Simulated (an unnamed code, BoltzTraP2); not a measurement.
# KNaBr2 (invented, alpha-NaFeO2 type): deformation potentials from strained cells

Aim: how do the band edges of KNaBr2 (invented, alpha-NaFeO2 type) move and split under small strains? The cell was relaxed beforehand at this level; its volume lies 3.9 % under that of the starting entry.

Program: the unnamed code. Level of theory: DFT PBEsol, scalar-relativistic, plane waves, PAW. Results are calculated unless marked as measured.

### 1. Starting point

Symmetry: R-3m, No. 166, trigonal system. The conventional cell has a = 4.397 Å, b = 4.397 Å, c = 21.731 Å, α = 90.00°, β = 90.00°, γ = 120.00°. Na has 6 Br at 3.02 Å nearest. Nearest to K lie 6 Br at 3.23 Å. Nearest to Br lie 3 Na at 3.02 Å and 3 K at 3.23 Å. Farther neighbours and most contacts between anions are not listed.

### 2. Tight relaxation

The runs that follow take small differences, which need a base closer to rest than an ordinary relaxation gives.

File input.yaml:

```yaml
crystal:
  lattice:
    - [2.1984480269, 1.2692747256, 7.2436820215]
    - [-2.1984480269, 1.2692747256, 7.2436820215]
    - [0.0, -2.5385489548, 7.2436821085]
  atoms:
    - { symbol: Na, position: [1.0, 0.0, 0.0] }
    - { symbol: K, position: [0.5, 0.5, 0.5] }
    - { symbol: Br, position: [0.2584765113, 0.2584765113, 0.2584765113] }
    - { symbol: Br, position: [0.7415234887, 0.7415234887, 0.7415234887] }
kpoints:
  mp_grid: { grid: [6, 6, 6] }
hamiltonian:
  xc: pbesol
scf:
  occupations: { method: fixed }
output:
  forces: true
  stress: true
  eigenvalues: true
relax:
  adjacent_minimum: "off"
  f_tol: 0.001
  max_steps: 60
  cell: { stress_tol: 0.01 }
```

Started as:

```console
dft run input.yaml --threads 2 --pin off --max-ram 5120MiB --backend cpu --events-out ev --progress --plain --runs-dir out
```

Numbers of over 12 decimals in the logs are rounded to 6 here.

Log:

```text
[...]
cell:  # Å, volume = 121.3177 Å³
    - [2.197148, 1.268524, 7.254623]
    - [-2.197148, 1.268524, 7.254623]
    - [0, -2.537048, 7.254623]
  atoms:
    - { symbol: Na, position: [1.0, 0.0, 0.0] }
    - { symbol: K, position: [0.5, 0.5, 0.500000] }
    - { symbol: Br, position: [0.258476, 0.258476, 0.258476] }
    - { symbol: Br, position: [0.741524, 0.741524, 0.741524] }
[key lines of the parts left out:]
SCF converged after 7 iterations
Free energy (F): -8471.406646 eV
Fermi energy:    1.398934 eV
P = ⅓ Tr σ = -0.0014 GPa (-0.014 kbar)
```

Elapsed: 10 s, on 2 threads of Arm Neoverse V2, shared host; peak memory 0.4 GiB; 20 s of CPU time.

Step by step:

| step | energy less that of the first step (eV) | largest force component (eV/Å) | pressure (GPa) | volume (Å³) |
| --- | --- | --- | --- | --- |
| 1 | 0.0000 | 0.0007 | 0.01 | 121.28 |
| 2 | 0.0000 | 0.0003 | 0.00 | 121.30 |
| 3 | 0.0000 | 0.0002 | 0.00 | 121.32 |
| 4* | 0.0000 | 0.0002 | 0.00 | 121.32 |

Relaxation steps marked * repeat the geometry before them on a plane-wave basis chosen anew for their cell, so energy and pressure can jump there.

The run keeps the 12 symmetry operations that it works with, so distortions that break them were not tested.

| conventional cell, symmetrised | before | after | change |
| --- | --- | --- | --- |
| a (Å) | 4.397 | 4.394 | -0.1 % |
| b (Å) | 4.397 | 4.394 | -0.1 % |
| c (Å) | 21.731 | 21.764 | +0.2 % |
| volume (Å³/atom) | 30.32 | 30.33 | +0.0 % |

Numbers from this step:

* free energy: -8471.4066 eV
* pressure: -0.001435 GPa
* energy per atom: -2117.8517 eV
* volume per atom: 30.33 Å³
* VBM k: 0, 0, 0
* CBM k: 0, 0, 0
* gap on the ground-state mesh: 4.150 eV
* direct gap on the ground-state mesh: 4.150 eV

The cell grew by 0.0 % in volume.

### 3. Curvature at the band edges

Central differences along 13 directions give the curvature at each extremum. Two step lengths are used, which the caption names.

File input.yaml:

```yaml
crystal:
  lattice:
    - [2.1971482034, 1.2685242724, 7.254622888]
    - [-2.1971482034, 1.2685242724, 7.254622888]
    - [0.0, -2.5370480476, 7.2546229749]
  atoms:
    - { symbol: Na, position: [1.0, 0.0, 0.0] }
    - { symbol: K, position: [0.5, 0.5, 0.5] }
    - { symbol: Br, position: [0.2584764941, 0.2584764941, 0.2584764941] }
    - { symbol: Br, position: [0.7415235059, 0.7415235059, 0.7415235059] }
kpoints:
  mp_grid: { grid: [6, 6, 6] }
hamiltonian:
  xc: pbesol
scf:
  occupations: { method: gaussian, width: 0.01 }
  n_extra_bands: 10
output:
  eigenvalues: true
  eigenstates:
    kpoints:
      - [0.0, 0.0, 0.0]
      - [0.002797496, -0.002797496, 0.0]
      - [0.001615135, 0.001615135, -0.00323027]
      - [0.009236873, 0.009236873, 0.009236873]
      - [0.003120201, -0.000836055, -0.002284146]
      - [0.000836055, -0.003120201, 0.002284146]
      - [0.008509584, 0.004553327, 0.006531455]
      - [-0.004553327, -0.008509584, -0.006531455]
      [... 98 more points cut here ...]
checkpoint:
  read: start.run
  write: ck
  compress: false
  write_wavefunctions: false
  write_every: 100000
```

Log:

```text
Warning: checkpoint.read: basis.xc_grid differs: saved 2, current 1 (points along each axis for each point of the dense box; where the key is left out runs that use forces, runs that use the stress, dielectric runs by a finite field, finite-displacement phonons, runs of phonons.displacement_patterns under a GGA or a meta-GGA, phonons by method: dfpt, dielectric runs by the response, runs on support functions, runs on [...]
[...]
--- Band table (eV; the first three rows and the last of 32) ---
  k-point 0: bands = [... 12 lower, 1.0510, 1.3826, 1.3826, 1.3989, 5.5489, 7.6095, 8.8337, 9.4860, ... 6 higher]
  k-point 1: bands = [... 12 lower, 0.9324, 0.9906, 1.3062, 1.3116, 6.2788, 8.0339, 8.9043, 9.3769, ... 6 higher]
  k-point 2: bands = [... 12 lower, 0.4680, 0.8635, 1.0992, 1.1915, 7.5397, 7.9837, 9.0388, 9.4886, ... 6 higher]
  k-point 31: bands = [... 12 lower, 1.1991, 1.1991, 1.2230, 1.2230, 6.8828, 6.9857, 8.2741, 9.6652, ... 6 higher]
[key lines of the parts left out:]
SCF converged after 3 iterations
Free energy (F): -8471.406714 eV
Fermi energy:    3.473920 eV
```

Elapsed: 8.5 s, on 2 threads; peak memory 0.41 GiB; 17 s of CPU time.

This step gave:

```
free energy                     : -8471.4067 eV
gap                             : 4.150 eV
least direct gap at the extrema : 4.150 eV
```

Principal masses from central differences at 0.008 and 0.03 1/Å; none where several bands meet, where no mass tensor could be fitted or where the gap at the point is too small for a parabola; none for the valence maximum, since another band lies close below it and the curvature changes within a few kT or between the two step lengths. Band extrema:

| band | point | k1 | k2 | k3 | valleys in the zone | degeneracy | E - E_VBM (eV) | direct gap there (eV) | m1 (m_e) | m2 (m_e) | m3 (m_e) | DOS mass of one valley (m_e) | conductivity mass (m_e) | non-parabolicity (1/eV) |
| --- | --- | --- | --- | --- | --- | --- | --- | --- | --- | --- | --- | --- | --- | --- |
| conduction | Γ | 0 | 0 | 0 | 1 | 1 | 4.15 | 4.15 | 0.336 | 0.337 | 0.339 | 0.337 | 0.337 | - |
| valence | Γ | 0 | 0 | 0 | 1 | 1 | 0 | 4.15 | - | - | - | - | - | - |

The refined gap is 4.150 eV, within a few meV of the value on the ground-state mesh.

### 4. Strained cell: uniform, +0.5 %

Uniform scaling of the cell gives the volume potentials and the stiffness against it.

The cell differs from the one that the last finished run ended in (a 7.685 → 7.724 Å, b 7.685 → 7.724 Å, c 7.685 → 7.724 Å).

File input.yaml:

```yaml
crystal:
  lattice:
    - [2.2081339444, 1.2748668938, 7.2908960024]
    - [-2.2081339444, 1.2748668938, 7.2908960024]
    - [0.0, -2.5497332878, 7.2908960898]
  atoms:
    - { symbol: Na, position: [1.0, 0.0, 0.0] }
    - { symbol: K, position: [0.5, 0.5, 0.5] }
    - { symbol: Br, position: [0.2584764941, 0.2584764941, 0.2584764941] }
    - { symbol: Br, position: [0.7415235059, 0.7415235059, 0.7415235059] }
kpoints:
  mp_grid: { grid: [6, 6, 6] }
hamiltonian:
  xc: pbesol
scf:
  occupations: { method: gaussian, width: 0.01 }
  n_extra_bands: 7
output:
  forces: true
  stress: true
  eigenvalues: true
  eigenstates: { kpoints: [[0.0, 0.0, 0.0], [0.0, 0.0, 0.0]] }
  write_potential: true
  volumetric_format: npy
relax:
  adjacent_minimum: "off"
  f_tol: 0.002
  max_steps: 30
```

Log:

```text
[...]
--- Relaxed structure (2 steps of the walk, 2 accepted, 0 SCFs on fresh bases) ---
  F+E_penalty+E_count = -8471.40511844 eV   max|allowed force component| = 8.238e-4 eV/Å
  atoms:
    - { symbol: Na, position: [1.0, 5.551115123125783e-17, -5.551115123125783e-17] }
    - { symbol: K, position: [0.5, 0.5, 0.5] }
    - { symbol: Br, position: [0.258414, 0.258414, 0.258414] }
    - { symbol: Br, position: [0.741586, 0.741586, 0.741586] }
[key lines of the parts left out:]
SCF converged after 4 iterations
Free energy (F): -8471.405118 eV
Fermi energy:    3.343118 eV
P = ⅓ Tr σ = -0.2633 GPa (-2.633 kbar)
```

Run time: 6.1 s. Hardware: 2 threads; peak memory 0.4 GiB; 12 s of CPU time.

No atom moved by 0.005 Å in the relaxation.

From the run's Fermi level; bands 1 to 16 are filled. Levels at the listed points:

| k1 | k2 | k3 | band 14 (eV) | band 15 (eV) | band 16 (eV) | band 17 (eV) | band 18 (eV) | band 19 (eV) |
| --- | --- | --- | --- | --- | --- | --- | --- | --- |
| 0 | 0 | 0 | -2.071 | -2.071 | -2.056 | 2.056 | 4.135 | 5.368 |
| 0 | 0 | 0 | -2.071 | -2.071 | -2.056 | 2.056 | 4.135 | 5.368 |

The pressure is -0.26 GPa.

### 5. Strained cell: uniform, -0.5 %

The same strain reversed: the difference of the two runs gives the linear term.

The cell differs from the one that the last finished run ended in (a 7.724 → 7.647 Å, b 7.724 → 7.647 Å, c 7.724 → 7.647 Å).

Edit input.yaml of step 4 so:

```diff
@@ -2,5 +2,5 @@
   lattice:
-    - [2.2081339444, 1.2748668938, 7.2908960024]
-    - [-2.2081339444, 1.2748668938, 7.2908960024]
-    - [0.0, -2.5497332878, 7.2908960898]
+    - [2.1861624623, 1.262181651, 7.2183497735]
+    - [-2.1861624623, 1.262181651, 7.2183497735]
+    - [0.0, -2.5243628073, 7.21834986]
   atoms:
```

Log:

```text
[...]
Crystal: 4 atoms, lattice volume = 119.507 Å³
Basis set: ecut = 420 eV, 2353 PW (Γ), FFT grids on a1−a2, a2, −a2+a3, exchange–correlation on 60×108×60 points (8 copies of the dense FFT grid, shifted against one another)
Bands: 23, of which v1, the nominal top of the filled ones, is band 16 counted from 1 (15 counted from 0)
Symmetry: 12 space group operations
[...]
--- Relaxed structure (2 steps of the walk, 2 accepted, 0 SCFs on fresh bases) ---
  F+E_penalty+E_count = -8471.40508976 eV   max|allowed force component| = 5.337e-4 eV/Å
  atoms:
    - { symbol: Na, position: [1.0, 5.551115123125783e-17, -5.551115123125783e-17] }
    - { symbol: K, position: [0.5, 0.5, 0.5] }
    - { symbol: Br, position: [0.258549, 0.258549, 0.258549] }
    - { symbol: Br, position: [0.741451, 0.741451, 0.741451] }
[key lines of the parts left out:]
SCF converged after 4 iterations
Free energy (F): -8471.405090 eV
Fermi energy:    3.608149 eV
P = ⅓ Tr σ = 0.2813 GPa (2.813 kbar)
```

Elapsed: 5.7 s, on 2 threads; peak memory 0.4 GiB; 11 s of CPU time.

No atom moved by 0.005 Å in the relaxation.

From the run's Fermi level; bands 1 to 16 are filled. Levels at the listed points:

| k1 | k2 | k3 | band 14 (eV) | band 15 (eV) | band 16 (eV) | band 17 (eV) | band 18 (eV) | band 19 (eV) |
| --- | --- | --- | --- | --- | --- | --- | --- | --- |
| 0 | 0 | 0 | -2.112 | -2.112 | -2.094 | 2.094 | 4.135 | 5.349 |
| 0 | 0 | 0 | -2.112 | -2.112 | -2.094 | 2.094 | 4.135 | 5.349 |

The pressure is 0.28 GPa.

### 6. Strained cell: along x, +0.5 %

A stretch along x gives the potentials and stresses for that axis.

The cell differs from the one that the last finished run ended in (a 7.647 → 7.689 Å, b 7.647 → 7.689 Å, c 7.647 → 7.685 Å).

Edit input.yaml of step 5 so:

```diff
@@ -2,5 +2,5 @@
   lattice:
-    - [2.1861624623, 1.262181651, 7.2183497735]
-    - [-2.1861624623, 1.262181651, 7.2183497735]
-    - [0.0, -2.5243628073, 7.21834986]
+    - [2.2081339444, 1.2685242724, 7.254622888]
+    - [-2.2081339444, 1.2685242724, 7.254622888]
+    - [0.0, -2.5370480476, 7.2546229749]
   atoms:
```

Log:

```text
[...]
Crystal: 4 atoms, lattice volume = 121.924 Å³
Basis set: ecut = 420 eV, 2429 PW (Γ), FFT grids on a1−a2, a2, −a2+a3, exchange–correlation on 60×108×60 points (8 copies of the dense FFT grid, shifted against one another)
Bands: 23, of which v1, the nominal top of the filled ones, is band 16 counted from 1 (15 counted from 0)
Symmetry: 4 space group operations
[...]
--- Relaxed structure (2 steps of the walk, 2 accepted, 0 SCFs on fresh bases) ---
  F+E_penalty+E_count = -8471.40637053 eV   max|allowed force component| = 1.782e-3 eV/Å
  atoms:
    - { symbol: Na, position: [1.000000, -1.1102230246251565e-16, -5.551115123125783e-17] }
    - { symbol: K, position: [0.500000, 0.500000, 0.5] }
    - { symbol: Br, position: [0.258342, 0.258342, 0.258706] }
    - { symbol: Br, position: [0.741658, 0.741658, 0.741294] }
[key lines of the parts left out:]
SCF converged after 3 iterations
Free energy (F): -8471.406371 eV
Fermi energy:    3.432653 eV
P = ⅓ Tr σ = -0.0892 GPa (-0.892 kbar)
```

It took 12 s on 2 threads; peak memory 0.46 GiB.

No atom moved by 0.005 Å in the relaxation.

From the run's Fermi level; bands 1 to 16 are filled. Levels at the listed points:

| k1 | k2 | k3 | band 14 (eV) | band 15 (eV) | band 16 (eV) | band 17 (eV) | band 18 (eV) | band 19 (eV) |
| --- | --- | --- | --- | --- | --- | --- | --- | --- |
| 0 | 0 | 0 | -2.095 | -2.086 | -2.066 | 2.066 | 4.13 | 5.373 |
| 0 | 0 | 0 | -2.095 | -2.086 | -2.066 | 2.066 | 4.13 | 5.373 |

### 7. Strained cell: along x, -0.5 %

The opposite sign, so that central differences cancel the even orders.

The cell differs from the one that the last finished run ended in (γ 33.4 → 33.1°; other edges change by under 0.2 %).

Edit input.yaml of step 6 so:

```diff
@@ -2,4 +2,4 @@
   lattice:
-    - [2.2081339444, 1.2685242724, 7.254622888]
-    - [-2.2081339444, 1.2685242724, 7.254622888]
+    - [2.1861624623, 1.2685242724, 7.254622888]
+    - [-2.1861624623, 1.2685242724, 7.254622888]
     - [0.0, -2.5370480476, 7.2546229749]
```

Log:

```text
[...]
Crystal: 4 atoms, lattice volume = 120.711 Å³
Basis set: ecut = 420 eV, 2393 PW (Γ), FFT grids on a1−a2, a2, −a2+a3, exchange–correlation on 60×108×60 points (8 copies of the dense FFT grid, shifted against one another)
Bands: 23, of which v1, the nominal top of the filled ones, is band 16 counted from 1 (15 counted from 0)
Symmetry: 4 space group operations
[...]
--- Relaxed structure (2 steps of the walk, 2 accepted, 0 SCFs on fresh bases) ---
  F+E_penalty+E_count = -8471.40637230 eV   max|allowed force component| = 1.758e-3 eV/Å
  atoms:
    - { symbol: Na, position: [1.000000, -1.1102230246251565e-16, 0.0] }
    - { symbol: K, position: [0.500000, 0.500000, 0.5] }
    - { symbol: Br, position: [0.258617, 0.258617, 0.258254] }
    - { symbol: Br, position: [0.741383, 0.741383, 0.741746] }
[key lines of the parts left out:]
SCF converged after 4 iterations
Free energy (F): -8471.406372 eV
Fermi energy:    3.516512 eV
P = ⅓ Tr σ = 0.0892 GPa (0.892 kbar)
```

The job ended after 12 s (2 threads; peak memory 0.46 GiB; 23 s of CPU time).

Hardly anything moved in the relaxation; the energy changed by under 0.2 meV an atom.

From the run's Fermi level; bands 1 to 16 are filled. Levels at the listed points:

| k1 | k2 | k3 | band 14 (eV) | band 15 (eV) | band 16 (eV) | band 17 (eV) | band 18 (eV) | band 19 (eV) |
| --- | --- | --- | --- | --- | --- | --- | --- | --- |
| 0 | 0 | 0 | -2.099 | -2.089 | -2.083 | 2.083 | 4.14 | 5.346 |
| 0 | 0 | 0 | -2.099 | -2.089 | -2.083 | 2.083 | 4.14 | 5.346 |

(Continued in part 2 of 2.)

[Launcher and loader lines and one remark on files are left out of these logs.]

[Logs are printed without paths, hosts, clocks, repeated set-up lines and the standing remarks that a program may print on its own settings, such as how far it seeks lower states.]

[Hosts, paths, dates, database ids (printed as entryN), source tags and the programs' standing remarks are cut or masked in the printed files.]
